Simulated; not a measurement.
# Calculated records

**3-layer 1T-MnSSe (AA) in a perpendicular field**

The cell holds 9 atoms: 3 Se, 3 Mn and 3 S. Cell: a = 3.486 Å, b = 3.486 Å, c = 31.506 Å, α = 90.0°, β = 90.0°, γ = 120.0°. Regions: layer 1: 1T-MnSSe, 3 atoms (1 Se, 1 Mn and 1 S); layer 2: 1T-MnSSe, 3 atoms (1 Se, 1 Mn and 1 S); layer 3: 1T-MnSSe, 3 atoms (1 Se, 1 Mn and 1 S). Vacuum lies along c.

```xyz
9
Lattice="3.4855 0.0000 0.0000 -1.7428 3.0185 0.0000 0.0000 0.0000 31.5057" Properties=species:S:1:pos:R:3
Se    1.7428    1.0062    9.0000
Mn    0.0000    0.0000   10.4805
S     0.0000    2.0124   11.7332
Se    1.7428    1.0062   14.3960
Mn    0.0000    0.0000   15.8655
S     0.0000    2.0124   17.1151
Se    1.7428    1.0062   19.7884
Mn    0.0000    0.0000   21.2531
S     0.0000    2.0124   22.5057
```

```
method                                        : plane-wave DFT, PBE+U-D3(BJ), built-in PAW (and 3 further levels or steps)
program                                       : unnamed code
settings of one run                           : cutoff 420 eV, 18×18×1 k-mesh, Fermi-Dirac occupations, smearing width 0.02585 eV, collinear spin, 3 layers, stack 3-layer 1T-MnSSe (AA), PAW set soft 2, Hubbard terms Mn d U_eff 2 eV, starting moments -0.22 3.29 -0.16 -0.24 3.29 -0.16 -0.24 3.26 -0.15 μB
cost                                          : 11 runs, 64 min in all on 4 threads of Arm Neoverse V1, shared host (the runs of this entry)
notes                                         : The run is spin-polarised, with a total moment of 9.02 μB a cell (absolute 12.32). The program’s warnings: dispersion switch in reach, filled band counts differ across k points and stability check not made. There is no gap over 0.03 eV, with or without the field. Spin-orbit coupling is left out.
gap without field                             : none
work function, upper face                     : 5.82 eV
step between the vacuum levels                : 0.644 eV
equivalent conductor thickness, atoms held    : 15.6 Å
equivalent conductor thickness, atoms relaxed : 15.6 Å
```

The induced dipole equals that of a perfect conductor 15.62 Å thick, while the outer atoms lie 13.51 Å apart. The two faces differ: the vacuum level above lies 0.64 eV higher than the one below.

[Logs are printed without paths, hosts, clocks, repeated set-up lines and the standing remarks that a program may print on its own settings, such as how far it seeks lower states.]

[Hosts, paths, dates, database ids (printed as entryN), source tags and the programs' standing remarks are cut or masked in the printed files.]

[Maps of the electrostatic potential energy from the program leave out the sawtooth potential of an applied field or a dipole correction, so their vacuum need not be flat; planar profiles and work functions include it.]
